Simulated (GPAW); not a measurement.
# A Li chain with one Au atom in line: converging a transmission, part 2 of 2

How do the numerical settings move the conductance of a Li chain with one Au atom in line?

GPAW 26.7.0; GPAW LCAO, PAW setups; Landauer transmission from Green's functions with principal layers (ASE), zero bias.

So far, transmission at the Fermi level (one spin): step 2 (base settings) 0.218; step 8 (density threshold: conv = 0.01) 0.215; step 10 (density threshold: conv = 1e-06) 0.218; step 12 (grid spacing 0.3 Å) 0.218; step 13 (grid spacing 0.26 Å) 0.219.

## (14) Varying the grid spacing

File run.py:

```python
import json
import numpy as np
from ase import Atoms
from ase.transport.calculators import TransportCalculator
from gpaw import GPAW, FermiDirac
from gpaw.lcao.tools import get_lcao_hamiltonian
from scipy.linalg import eigh

# The junction with lead layers at both ends, along the third cell vector
device = Atoms(
    ['Li', 'Li', 'Li', 'Li', 'Li', 'Au', 'Li', 'Li', 'Li', 'Li', 'Li'],
    positions=[
        [4.50000, 4.50000, 1.47500],
        [4.50000, 4.50000, 4.42500],
        [4.50000, 4.50000, 7.37500],
        [4.50000, 4.50000, 10.32500],
        [4.50000, 4.50000, 13.27500],
        [4.50000, 4.50000, 15.90960],
        [4.50000, 4.50000, 18.54420],
        [4.50000, 4.50000, 21.49420],
        [4.50000, 4.50000, 24.44420],
        [4.50000, 4.50000, 27.39420],
        [4.50000, 4.50000, 30.34420]],
    cell=[[9.0, 0.0, 0.0], [0.0, 9.0, 0.0], [0.0, 0.0, 31.8192]],
    pbc=True)

# One principal layer of the lead: the first 3 atoms of the device
lead = Atoms(
    ['Li', 'Li', 'Li'],
    positions=[
        [4.50000, 4.50000, 1.47500],
        [4.50000, 4.50000, 4.42500],
        [4.50000, 4.50000, 7.37500]],
    cell=[[9.0, 0.0, 0.0], [0.0, 9.0, 0.0], [0.0, 0.0, 8.85]],
    pbc=True)

settings = dict(mode='lcao', basis='szp(dzp)', xc='PBE', h=0.22,
                occupations=FermiDirac(0.1), maxiter=250,
                mixer=dict(beta=0.1, nmaxold=8, weight=100.0),
                convergence=dict(density=0.0001))
energies = np.arange(-2, 2 + 1e-9, 0.05)
eta = 0.0001
n1, n2 = 1, 1
# k and -k transmit alike, so half of the mesh across the current serves
mesh = [(i, j) for i in range(n1) for j in range(n2) if (i, j) <= (-i % n1, -j % n2)]
weights = np.array([1 if (i, j) == (-i % n1, -j % n2) else 2 for i, j in mesh]) / (n1 * n2)

# [... helper functions left out ...]
fermi_lead = ground_state(lead, (1, 1, 13), 'lead.txt')
fermi_device = ground_state(device, (1, 1, 3), 'device.txt')
# [... loop over the mesh left out, but for ...]
        # Shift the lead onto the potential of the device's first layer
        shift = ((H[:, 0, 0] - H0[:, 0, 0]) / S0[0, 0]).real.mean()
# [...]
kT = 8.617333e-5 * 300
bias = [0.1, 0.2, 0.5, 1.0, 1.5, 2.0]
# [... integrals and printing left out ...]
```

The run is started by

```
OMP_NUM_THREADS=1 OPENBLAS_NUM_THREADS=1 python run.py
```

The job ended after 14 s (1 thread of Arm Neoverse V2, shared host; peak memory 0.73 GiB).

The conductance equals that of the base run to 0.2 %.

## (15) Grid spacing: h = 0.16

Changes to run.py since step 14:

```diff
@@ -36,3 +36,3 @@
 
-settings = dict(mode='lcao', basis='szp(dzp)', xc='PBE', h=0.22,
+settings = dict(mode='lcao', basis='szp(dzp)', xc='PBE', h=0.16,
                 occupations=FermiDirac(0.1), maxiter=250,
```

Elapsed: 35 s, on 1 thread; peak memory 1.8 GiB.

The conductance equals that of the base run to 0.2 %.

## (16) Varying the grid spacing

Changes to run.py since step 15:

```diff
@@ -36,3 +36,3 @@
 
-settings = dict(mode='lcao', basis='szp(dzp)', xc='PBE', h=0.16,
+settings = dict(mode='lcao', basis='szp(dzp)', xc='PBE', h=0.14,
                 occupations=FermiDirac(0.1), maxiter=250,
```

Run time: 52 s. Hardware: 1 thread; peak memory 2.5 GiB.

One spin. The transmission, zone mean by energy, zero at the Fermi level:

```csv
energy (eV),"transmission, zone mean"
-2.00,0
-1.85,0
-1.70,0
-1.60,0
-1.45,0
-1.30,0
-1.15,0
-1.05,0
-0.90,0
-0.75,0.00226
-0.60,0.0639
-0.50,0.103
-0.35,0.154
-0.20,0.192
-0.05,0.214
0.00,0.219
0.05,0.223
0.20,0.236
0.35,0.253
0.50,0.279
0.60,0.299
0.75,0.337
0.90,0.378
1.05,0.417
1.15,0.440
1.30,0.468
1.45,0.484
1.55,0.489
1.60,0.488
1.70,0.482
1.85,0.453
2.00,0.390
```

The conductance, 0.219 G₀, lies 0.2 % above that of the base run.

## (17) Convergence in the grid spacing

This step: convergence of the conductance (GPAW 26.7.0).

Conductance against grid spacing:

```csv
grid spacing (Å),conductance (G₀)
0.1400,0.219
0.1600,0.218
0.2000,0.218
0.2200,0.218
0.2600,0.218
0.3000,0.217
```

## (18) K-points along the lead: lead_nz = 2

The lead's own mesh along the current sets its density and potential; where the lead is aligned to the junction's end layer, a rigid shift drops out.

This step: GPAW LCAO, PAW setups; Landauer transmission from Green's functions with principal layers (ASE), zero bias (GPAW 26.7.0).

Changes to run.py since step 16:

```diff
@@ -36,3 +36,3 @@
 
-settings = dict(mode='lcao', basis='szp(dzp)', xc='PBE', h=0.14,
+settings = dict(mode='lcao', basis='szp(dzp)', xc='PBE', h=0.2,
                 occupations=FermiDirac(0.1), maxiter=250,
@@ -48,3 +48,3 @@
 # [... helper functions left out ...]
-fermi_lead = ground_state(lead, (1, 1, 13), 'lead.txt')
+fermi_lead = ground_state(lead, (1, 1, 2), 'lead.txt')
 fermi_device = ground_state(device, (1, 1, 3), 'device.txt')
```

It took 17 s on 1 thread; peak memory 0.94 GiB.

This step gave:

- conductance: 0.2181 G₀
- thermopower: -3.199 μV/K
- largest coupling past the next principal layer: 1.25e-8 eV
- largest misfit of the first principal layer: 0.02746 eV
- shift that aligns the lead: 0.08248 eV
- transmission at the Fermi level (one spin): 0.2184

One spin. Transmission, zone mean against energy, zero at the Fermi level:

```csv
energy (eV),"transmission, zone mean"
-2.00,0
-1.85,0
-1.70,0
-1.60,0
-1.45,0
-1.30,0
-1.15,0
-1.05,0
-0.90,0
-0.75,0.00225
-0.60,0.0635
-0.50,0.103
-0.35,0.154
-0.20,0.192
-0.05,0.214
0.00,0.218
0.05,0.223
0.20,0.236
0.35,0.253
0.50,0.279
0.60,0.299
0.75,0.337
0.90,0.378
1.05,0.417
1.15,0.440
1.30,0.468
1.45,0.485
1.55,0.489
1.60,0.489
1.70,0.482
1.85,0.453
2.00,0.390
```

Not self-consistent under bias; the bias window is split evenly. Table of current through one cell, from the zero-bias transmission by bias:

```csv
bias (V),"current through one cell, from the zero-bias transmission (μA)"
0.100,1.69
0.200,3.37
0.500,8.36
1.000,16.1
1.500,23.1
2.000,30.3
```

The conductance equals that of the base run to 0.2 %.

## (19) K-points along the lead: lead_nz = 4

Changes to run.py since step 18:

```diff
@@ -48,3 +48,3 @@
 # [... helper functions left out ...]
-fermi_lead = ground_state(lead, (1, 1, 2), 'lead.txt')
+fermi_lead = ground_state(lead, (1, 1, 4), 'lead.txt')
 fermi_device = ground_state(device, (1, 1, 3), 'device.txt')
```

Elapsed: 18 s, on 1 thread; peak memory 0.94 GiB.

This step gave:

* thermopower: -3.196 μV/K
* largest coupling past the next principal layer: 1.26e-8 eV
* largest misfit of the first principal layer: 0.02805 eV
* shift that aligns the lead: -0.007602 eV

One spin. Table of transmission, zone mean by energy, zero at the Fermi level:

```csv
energy (eV),"transmission, zone mean"
-2.000,0
-1.800,0
-1.600,0
-1.400,0
-1.200,0
-1.000,0
-0.800,2.0e-11
-0.600,0.0635
-0.400,0.138
-0.200,0.192
0.000,0.218
0.200,0.236
0.400,0.261
0.600,0.299
0.800,0.351
1.000,0.404
1.200,0.451
1.400,0.481
1.550,0.489
1.600,0.489
1.800,0.466
2.000,0.390
```

Not self-consistent under bias; the bias window is split evenly. The current through one cell, from the zero-bias transmission by bias:

```csv
bias (V),"current through one cell, from the zero-bias transmission (μA)"
0.100,1.69
0.200,3.37
0.500,8.36
1.000,16.1
1.500,23.1
2.000,30.3
```

The conductance equals that of the base run to 0.2 %.

## (20) Varying the k-points along the lead: lead_nz = 8

Changes to run.py since step 19:

```diff
@@ -48,3 +48,3 @@
 # [... helper functions left out ...]
-fermi_lead = ground_state(lead, (1, 1, 4), 'lead.txt')
+fermi_lead = ground_state(lead, (1, 1, 8), 'lead.txt')
 fermi_device = ground_state(device, (1, 1, 3), 'device.txt')
```

The job ended after 18 s (1 thread; peak memory 0.94 GiB).

The conductance equals that of the base run to 0.2 %.

## (21) Varying the k-points along the lead: lead_nz = 30

Changes to run.py since step 20:

```diff
@@ -48,3 +48,3 @@
 # [... helper functions left out ...]
-fermi_lead = ground_state(lead, (1, 1, 8), 'lead.txt')
+fermi_lead = ground_state(lead, (1, 1, 30), 'lead.txt')
 fermi_device = ground_state(device, (1, 1, 3), 'device.txt')
```

Wall time 18 s (1 thread); peak memory 0.94 GiB.

One spin. The transmission, zone mean by energy, zero at the Fermi level:

```csv
energy (eV),"transmission, zone mean"
-2.00,0
-1.90,0
-1.80,0
-1.70,0
-1.55,0
-1.45,0
-1.35,0
-1.25,0
-1.15,0
-1.05,0
-0.90,0
-0.80,2.0e-11
-0.70,0.0207
-0.60,0.0635
-0.50,0.103
-0.40,0.138
-0.25,0.181
-0.15,0.201
-0.05,0.214
0.00,0.218
0.05,0.223
0.15,0.231
0.25,0.241
0.40,0.261
0.50,0.279
0.60,0.299
0.70,0.324
0.80,0.351
0.90,0.378
1.05,0.417
1.15,0.440
1.25,0.460
1.35,0.475
1.45,0.485
1.55,0.489
1.70,0.482
1.80,0.466
1.90,0.437
2.00,0.390
```

The conductance equals that of the base run to 0.2 %.

## (22) Convergence in the k-points along the lead

This step: convergence of the conductance (GPAW 26.7.0).

The conductance stays at 0.218 G₀ for k-points along the lead from 2 to 30.

## (23) Outcome

```
conductance at the base settings                         : 0.218 G₀
range over the k-points along the junction cell (1 to 6) : 0.218 to 0.222 G₀
range over the density threshold (1.0e-6 to 0.1)         : 0.215 to 0.218 G₀
range over the grid spacing (0.14 to 0.3 Å)              : 0.217 to 0.219 G₀
range over the k-points along the lead (2 to 30)         : 0.218 to 0.218 G₀
```

In words: At the base settings the conductance, averaged at 300 K, is 0.218 G₀. In the k-points along the junction cell, no value tried moves the conductance by 3 %. In the density threshold, no value tried moves the conductance by 3 %. In the grid spacing, no value tried moves the conductance by 3 %. In the k-points along the lead, no value tried moves the conductance by 3 %. T is read at the junction's Fermi level after the lead is aligned to it, so the test of the lead's mesh is blind to a shift of the lead's own level. Over the ranges tried, the k-points along the junction cell moves it most, counted as a ratio. The geometry was built from estimated bond lengths and not relaxed, so the numbers describe this model structure. The run had no spin polarisation, so a magnetic state, which chains and small molecules with open shells often have, wasn't tested. Spin-orbit coupling is left out, which matters for the heavy atoms here. An evenly spaced straight chain is an idealisation: free chains tend to dimerise, zigzag or, where a band edge lies near the Fermi level, turn magnetic. The currents use the zero-bias T(E) throughout, which holds only while the bias is small against the distance to the nearest feature.

[Logs are printed without paths, hosts, clocks, repeated set-up lines and the standing remarks that a program may print on its own settings, such as how far it seeks lower states.]

[Hosts, paths, dates, database ids (printed as entryN), source tags and the programs' standing remarks are cut or masked in the printed files.]
